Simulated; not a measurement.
# Stack of 1T-CdCl2 under 1T-ZrSSe, shifted by a third of the diagonal in a perpendicular field

Wanted: the out-of-plane response of the stack of 1T-CdCl2 under 1T-ZrSSe, shifted by a third of the diagonal. A positive field points along +c.

Main program and level: unnamed code; plane-wave DFT, PBE-D3(BJ), built-in PAW.

Most raw output is cut from this account.

**1. The starting structure**

The cell holds 6 atoms: 2 Cl, 1 Cd, 1 Se, 1 Zr and 1 S. Its edges and angles: a = 3.825 Å, b = 3.825 Å, c = 47.391 Å, α = 90.0°, β = 90.0°, γ = 120.0°. Regions: layer 1: 1T-CdCl2, 3 atoms (2 Cl and 1 Cd); layer 2: 1T-ZrSSe, 3 atoms (1 Se, 1 Zr and 1 S). Vacuum lies along c.

**2. Relaxing the slab**

The starting cell is a guess, so the in-plane lattice and the atoms are relaxed first, with the slab cut off from its images along the normal.

input.yaml

```yaml
crystal:
  lattice:
    - [3.825, 0.0, 0.0]
    - [-1.9125, 3.3125471695, 0.0]
    - [0.0, 0.0, 47.3911121605]
  atoms:
    - { symbol: Cl, position: [0.6666666667, 0.3333333333, 0.4135796589] }
    - { symbol: Cd, position: [0.0, 0.0, 0.4324529697] }
    - { symbol: Cl, position: [0.3333333333, 0.6666666667, 0.4513262805] }
    - { symbol: Se, position: [0.0, 0.0, 0.5167393898] }
    - { symbol: Zr, position: [0.3333333333, 0.6666666667, 0.5541869331] }
    - { symbol: S, position: [0.6666666667, 0.3333333333, 0.5864203411] }
  periodic: [true, true, false]
kpoints:
  mp_grid: { grid: [12, 12, 1] }
hamiltonian:
  xc: pbe
  dispersion: d3bj
scf:
  occupations: { method: fermi_dirac, width: 0.05 }
  convergence: { dr2_threshold: 1.0e-09 }
relax:
  f_tol: 0.004
  max_steps: 90
  cell: {}
output:
  write_potential: true
  write_density: true
  volumetric_format: npy
```

Started as:

```sh
dft run input.yaml --threads 2 --pin off --max-ram 4096MiB --backend cpu --events-out ev --progress --plain --runs-dir out
```

Wall time 11 min (2 threads of Intel Xeon at 2.50GHz (Skylake/Cascade Lake), shared host); peak memory 1 GiB; 22 min of CPU time.

The steps of the relaxation:

| step | energy less that of the first step (eV) | largest force component (eV/Å) | volume (Å³) |
| --- | --- | --- | --- |
| 1 | 0.0000 | 4.7473 | 600.47 |
| 2 | -1.7341 | 2.7187 | 606.00 |
| 3 | -2.5272 | 1.2140 | 602.05 |
| 4 | -2.7565 | 0.2932 | 590.31 |
| 5 | -2.7958 | 0.0669 | 583.33 |
| 6 | -2.7990 | 0.0437 | 578.71 |
| 7 | -2.7999 | 0.0197 | 577.29 |
| 8 | -2.8000 | 0.0018 | 577.00 |
| 9* | -2.7992 | 0.0019 | 577.00 |

Relaxation steps marked * repeat the geometry before them on a plane-wave basis chosen anew for their cell, so energy and pressure can jump there.

Forces are held to the 6 operations that the run works with; a distortion that breaks them can't arise in this run.

| cell as run | before | after | change |
| --- | --- | --- | --- |
| a (Å) | 3.825 | 3.749 | -2.0 % |
| b (Å) | 3.825 | 3.749 | -2.0 % |

The atoms that moved most (Å, along periodic axes as changes of fractional coordinates times the final cell, across vacuum about the mean position):

| atom | dx | dy | dz | length |
| --- | --- | --- | --- | --- |
| Cl1 | 0.000 | 0.000 | -0.828 | 0.828 |
| Cl3 | 0.000 | 0.000 | 0.389 | 0.389 |
| Se4 | 0.000 | 0.000 | 0.369 | 0.369 |
| Zr5 | 0.000 | 0.000 | 0.219 | 0.219 |
| Cd2 | 0.000 | 0.000 | -0.216 | 0.216 |
| S6 | 0.000 | 0.000 | 0.067 | 0.067 |

Final coordinates:

```xyz
6
Lattice="3.7495 0.0000 0.0000 -1.8747 3.2472 0.0000 0.0000 0.0000 47.3911" Properties=species:S:1:pos:R:3
Cl    1.8747    1.0824   18.7724
Cd    0.0000    0.0000   20.2786
Cl    0.0000    2.1648   21.7778
Se    0.0000    0.0000   24.8580
Zr    0.0000    2.1648   26.4821
S     1.8747    1.0824   27.8579
```

The lattice constant a goes from 3.825 to 3.749 Å.

**3. Single point, field 0, start network**

A sawtooth potential applies the field, turning back in the middle of the vacuum. With the dipole correction the typed value is the field outside the slab. The induced dipole is small, so the SCF threshold is tight.

The cell differs from the one that the last finished run ended in (c 47.391 → 27.086 Å).

input.yaml

```yaml
crystal:
  lattice:
    - [3.7494928836, 0.0, 0.0]
    - [-1.8747464418, 3.2471560885, 0.0]
    - [0.0, 0.0, 27.0855067195]
  atoms:
    - { symbol: Cl, position: [0.6666666667, 0.3333333333, 0.3322810274] }
    - { symbol: Cd, position: [0.0, 0.0, 0.387888902] }
    - { symbol: Cl, position: [0.3333333333, 0.6666666667, 0.4432397458] }
    - { symbol: Se, position: [0.0, 0.0, 0.5569612617] }
    - { symbol: Zr, position: [0.3333333333, 0.6666666667, 0.6169215739] }
    - { symbol: S, position: [0.6666666667, 0.3333333333, 0.6677189726] }
kpoints:
  mp_grid: { grid: [12, 12, 1] }
  band_path:
    path: [[0, 0, 0], [0.5, 0, 0], [0.33333333, 0.33333333, 0], [0, 0, 0]]
    npoints: 16
hamiltonian:
  xc: pbe
  dispersion: d3bj
scf:
  occupations: { method: fermi_dirac, width: 0.02585 }
  convergence: { dr2_threshold: 1.0e-10 }
efield:
  axis: 3
  dipole_correction: true
  ramp_position: 0.97
  ramp_width: 0.06
  amplitude: 0
output:
  dos: { projected: true, e_range: [-6, 5] }
  write_potential: true
  write_density: true
  volumetric_format: npy
  elf: true
```

Elapsed: 72 s, on 2 threads; peak memory 0.83 GiB.

This step gave:

```yaml
dipole_along_the_normal: 0.002751 e·Å
gap_along_the_path: 0.7973 eV
smallest_direct_gap_along_the_path: 1.287 eV
step_between_the_vacuum_levels: -0.04089 eV
ionisation_energy_upper_face: 5.884 eV
electron_affinity_upper_face: 5.087 eV
ionisation_energy_lower_face: 5.925 eV
gap_the_smaller_of_path_and_mesh: 0.7973 eV
```

Running mean over a fixed 2.7 Å (it still follows the layers) of the planar mean; the ramp of the sawtooth is left out. The electron's electrostatic potential energy less the Fermi level by z:

| z (Å) | electron's electrostatic potential energy less the Fermi level (eV) |
| --- | --- |
| 4 | 5.54 |
| 5 | 5.53 |
| 6 | 5.52 |
| 7 | 5.07 |
| 8 | 1.66 |
| 9 | -1.92 |
| 10 | -4.61 |
| 11 | -4.64 |
| 12 | -2.03 |
| 13 | 1.03 |
| 14 | 1.75 |
| 15 | -1.86 |
| 16 | -6.96 |
| 17 | -8.18 |
| 18 | -4.69 |
| 19 | 0.969 |
| 20 | 4.74 |
| 21 | 5.46 |
| 22 | 5.49 |
| 23 | 5.49 |

The density of states has structure finer than the step of the table below, so its rows give means over 0.25 eV, whole bins alone (the curve runs from -6 to 2.38 eV). Peaks (eV: height): -5.610: 15.6, -3.770: 13.5, -3.520: 12.8, -3.160: 17.3, -2.940: 23.2, -2.770: 9.89, -2.500: 32.0.

The density of states by energy, zero at the Fermi level of the run, which the smearing sets inside the gap; means over each step:

energy (eV), density of states (states/eV a cell) and a bar:
```
    -5.75        1.4 ###
    -5.50        5.3 #############
    -5.25        1.2 ###
    -5.00        1.6 ####
    -4.75        3.3 ########
    -4.50        3.7 #########
    -4.25        5.3 #############
    -4.00        6.4 ################
    -3.75        8.3 #####################
    -3.50        7.5 ###################
    -3.25        6.5 ################
    -3.00       11.8 ##############################
    -2.75        5.8 ###############
    -2.50        9.8 #########################
    -2.25        2.4 ######
    -2.00        2.2 ######
    -1.75        3.9 ##########
    -1.50        3.6 #########
    -1.25        2.2 #####
    -1.00        2.3 ######
    -0.75        0.4 #
    -0.50        0.2 #
    -0.25        0.0 
     0.00        0.0 
     0.25        0.0 
     0.50        0.9 ##
     0.75        1.7 ####
     1.00        3.1 ########
     1.25        2.2 ######
     1.50        1.3 ###
     1.75        1.7 ####
     2.00        3.1 ########
     2.25        4.2 ###########
```

Projected DOS per atom over height of the atomic layer and energy from the Fermi level. Layers: Cl Cd Cl Se Zr S from below.

Ten even steps from '0' (0.00 states/eV) to '9' (2.77 states/eV), each cell a mean:
```
000191
000040
000040
000080
000040
000000
000000
000000
000301
000402
000813
000411
606423
918224
605358
605436
707224
304234
303111
101000
545000
001000
```
Columns: height of the atomic layer (Å) from 9 to 18.1 (not evenly spaced); rows upwards: energy from the Fermi level (eV) from -5.96 to 2.32.

Electronic bands along the path, in eV, zero at the Fermi level of the run, which the smearing sets inside the gap:

| point | band 31 | band 32 | band 33 | band 34 | band 35 | band 36 | band 37 | band 38 |
| --- | --- | --- | --- | --- | --- | --- | --- | --- |
| Γ | -2.37 | -1.34 | -0.39 | -0.39 | 0.90 | 0.90 | 1.60 | 1.90 |
| halfway | -2.58 | -2.47 | -1.28 | -1.05 | 0.74 | 2.02 | 2.34 | 2.66 |
| M | -2.55 | -2.52 | -1.78 | -1.40 | 0.41 | 2.41 | 2.45 | 2.72 |
| halfway | -2.77 | -2.48 | -2.25 | -1.85 | 1.07 | 2.34 | 2.52 | 2.74 |
| K | -2.81 | -2.49 | -2.31 | -2.15 | 1.58 | 2.11 | 2.42 | 2.98 |
| halfway | -2.77 | -2.50 | -1.87 | -1.09 | 1.24 | 1.67 | 2.61 | 2.80 |
| Γ | -2.37 | -1.34 | -0.39 | -0.39 | 0.90 | 0.90 | 1.60 | 1.90 |

Valence density in the ca plane at fractional y = 0.000, with atoms of Cd and Se within 0.2 Å of it. It is the smooth field of the valence electrons, not physical close to the nuclei.

Ten steps, logarithmic in the rise over the least value, from '0' (0 e/Å³) to '9' (33 e/Å³), each cell a mean:
```
00000000000158873100000126874210000000000000
00000000000135542000000013442110000000000000
00000000000011211000000001221100000000000000
00000000011100000110000000011011111100000000
00000000011100001111000000000011111110000000
00000000011100001111000000000011111110000000
00000000001101110110000001111111111100000000
00000000000123321000000012322100000000000000
00000000000146753000000124763110000000000000
00000000000258974100000137985210000000000000
```
Columns run along c (16.0 Å, from fractional 0.20 to 0.80 of the cell), rows up along a (3.7 Å). Atoms in or near the plane, at fractional coordinates: Cd at (0.39, 0.00), Se at (0.56, 0.00).

Electrostatic potential energy in the ca plane at fractional y = 0.000, with atoms of Cd and Se within 0.2 Å of it. With pseudopotentials it is smooth inside the atoms' cores, unlike the true potential.

Ten even steps from '0' (-22 eV) to '9' (6 eV), each cell a mean:
```
99987200003799999613531688899999999999999999
99987510026899999841114788889999999999999999
99988754467899999986567777788999999999999999
99888887888889999999887655677899999999999999
99888888888788999999987544567789999999999999
99888888888888999999987645667789999999999999
99988876678889999988777766778899999999999999
99998631247899999863236777889999999999999999
99987300004899999722312788899999999999999999
99986100003799999614641688999999999999999999
```
Columns run along c (16.0 Å, from fractional 0.29 to 0.88 of the cell; values clipped at the 3rd and 97th percentile), rows up along a (3.7 Å). Atoms in or near the plane, at fractional coordinates: Cd at (0.39, 0.00), Se at (0.56, 0.00).

ELF in the ca plane at fractional y = 0.000, with atoms of Cd and Se within 0.2 Å of it. It is the smooth field of the valence electrons, not physical close to the nuclei.

Ten even steps from '0' (0.00) to '9' (0.85), each cell a mean:
```
00000000000257863100005997447863100000000000
00000000111134542111002899888741122210000000
00000012454212211344200478887521146653100000
00000135787521114787510135654111258886410000
00000146888741026898620001121011369997520000
00000136788731025888620012332111268987420000
00000024566411112566300267886311257775210000
00000001222123321122101699998631134431000000
00000000001146753100004998668862111100000000
00000000001258974100005997237873100000000000
```
Columns run along c (16.0 Å, from fractional 0.20 to 0.80 of the cell), rows up along a (3.7 Å). Atoms in or near the plane, at fractional coordinates: Cd at (0.39, 0.00), Se at (0.56, 0.00).

The gap is 0.80 eV, with the valence edge 5.88 eV and the conduction edge 5.09 eV under the upper vacuum level.

**4. Single point, field 0.1 V/Å**

input.yaml, as its differences from that of step 3:

```diff
@@ -26,7 +26,6 @@
   dipole_correction: true
-  ramp_position: 0.97
-  ramp_width: 0.06
-  amplitude: 0
+  ramp_position: 0.9538
+  ramp_width: 0.0934
+  amplitude: 0.1
 output:
-  dos: { projected: true, e_range: [-6, 5] }
   write_potential: true
@@ -34,2 +33 @@
   volumetric_format: npy
-  elf: true
```

Wall time 71 s (2 threads); peak memory 0.75 GiB; 2.3 min of CPU time.

The dipole is 0.0637 e·Å, 0.0609 e·Å from its value without field, and the gap 0.802 eV.

**5. Atoms held, field -0.1 V/Å**

input.yaml, as its differences from that of step 4:

```diff
@@ -28,3 +28,3 @@
   ramp_width: 0.0934
-  amplitude: 0.1
+  amplitude: -0.1
 output:
```

The job ended after 68 s (2 threads; peak memory 0.75 GiB).

The dipole is -0.0581 e·Å, -0.0609 e·Å from its value without field, and the gap 0.793 eV.

**6. Response, atoms held**

This step: plane-wave DFT, PBE-D3(BJ), built-in PAW; response to a field along the normal, atoms held.

The dipoles give the slope, and the difference of two potentials shows where the field is screened.

This step gave:

```
equivalent conductor thickness p/(ε₀AE) : 9.053 Å
distance between the outer atoms        : 9.086 Å
```

Dipole of the cell against applied field:

| applied field (V/Å) | dipole of the cell (e·Å) |
| --- | --- |
| -0.1000 | -0.0581 |
| 0.0000 | 0.00275 |
| 0.1000 | 0.0637 |

Local field over the applied field, running mean. From the potentials at -0.1 and 0.1 V/Å; running mean over 2.8 Å. Table of local field over applied field by z:

| z (Å) | local field over applied field |
| --- | --- |
| 4.5 | 1.000 |
| 5.0 | 0.998 |
| 5.5 | 0.994 |
| 6.0 | 0.981 |
| 6.5 | 0.944 |
| 7.0 | 0.860 |
| 7.5 | 0.729 |
| 8.0 | 0.581 |
| 8.5 | 0.437 |
| 9.0 | 0.318 |
| 9.5 | 0.235 |
| 10.0 | 0.194 |
| 10.5 | 0.183 |
| 11.0 | 0.192 |
| 11.5 | 0.226 |
| 12.0 | 0.288 |
| 12.5 | 0.355 |
| 13.0 | 0.398 |
| 13.5 | 0.401 |
| 14.0 | 0.369 |
| 14.5 | 0.289 |
| 15.0 | 0.186 |
| 15.5 | 0.104 |
| 16.0 | 0.0630 |
| 16.5 | 0.0529 |
| 17.0 | 0.0647 |
| 17.5 | 0.109 |
| 18.0 | 0.202 |
| 18.5 | 0.333 |
| 19.0 | 0.490 |
| 19.5 | 0.652 |
| 20.0 | 0.802 |
| 20.5 | 0.911 |
| 21.0 | 0.967 |
| 21.5 | 0.989 |
| 22.0 | 0.996 |
| 22.5 | 0.999 |

The induced electron density oscillates, so the rows of the table below give means over windows of 2.96 Å about each position, cut where the curve ends. Its maxima inside the range that stand out by 2 % of the span (Å: e/Å³ per V/Å): 8.2: 0.00360, 11.1: 8.6e-4, 14.2: 0.00309, 17.1: 4.0e-4. Its minima: 9.9: -8.9e-4, 12.7: -0.00285, 16.2: -7.9e-4, 18.9: -0.00373.

Electrons, planar mean, per unit field. Table of induced electron density by z; means over each step:

z (Å), induced electron density (e/Å³ per V/Å) and a bar from the least value:
```
     5.57    0.00010 ###############
     8.53    0.00138 ##############################
    11.49   -0.00060 ######
    14.45    0.00095 #########################
    17.41   -0.00073 ####
    20.37   -0.00110
```

The smaller of the gaps on the path and on the k-mesh, counted as 0 under 0.03 eV. Table of gap by applied field:

| applied field (V/Å) | gap (eV) |
| --- | --- |
| -0.1000 | 0.793 |
| 0.0000 | 0.797 |
| 0.1000 | 0.802 |

By hand: between -0.1 and 0.1 V/Å the dipole changes by 0.1218 e·Å, a slope of 0.6091 e·Å²/V. A perfect conductor of thickness t has p = ε₀AEt, so t = 180.95 × 0.6091 / 12.175 = 9.05 Å (e/ε₀ = 180.95 V·Å, A in Å²).

The induced dipole is that of a conductor 9.05 Å thick.

**7. What came out**

```
gap without field                          : 0.797 eV
ionisation energy, upper face              : 5.88 eV
electron affinity, upper face              : 5.09 eV
step between the vacuum levels             : -0.0409 eV
equivalent conductor thickness, atoms held : 9.05 Å
```

**Reading.** The induced dipole equals that of a perfect conductor 9.05 Å thick, while the outer atoms lie 9.09 Å apart; an out-of-plane ε follows only once a thickness t is chosen, by 1 − 1/ε = 9.05 Å / t. The two faces differ: the vacuum level above lies 0.04 eV lower than the one below. The gap stays within 0.01 eV of 0.80 eV over the fields run, up to 0.1 V/Å in size. Semilocal functionals give gaps that are too small, and excitons are not included. Spin-orbit coupling is left out, which matters for the bands of elements this heavy.

[Logs are printed without paths, hosts, clocks, repeated set-up lines and the standing remarks that a program may print on its own settings, such as how far it seeks lower states.]

[Hosts, paths, dates, database ids (printed as entryN), source tags and the programs' standing remarks are cut or masked in the printed files.]

[Maps of the electrostatic potential energy from the program leave out the sawtooth potential of an applied field or a dipole correction, so their vacuum need not be flat; planar profiles and work functions include it.]

[The density of states shown here was stored with 400 of the rows of the run's finer table, so its peaks can read low, often by over a quarter, or be missed, and its means over a window can be off by a tenth or more.]
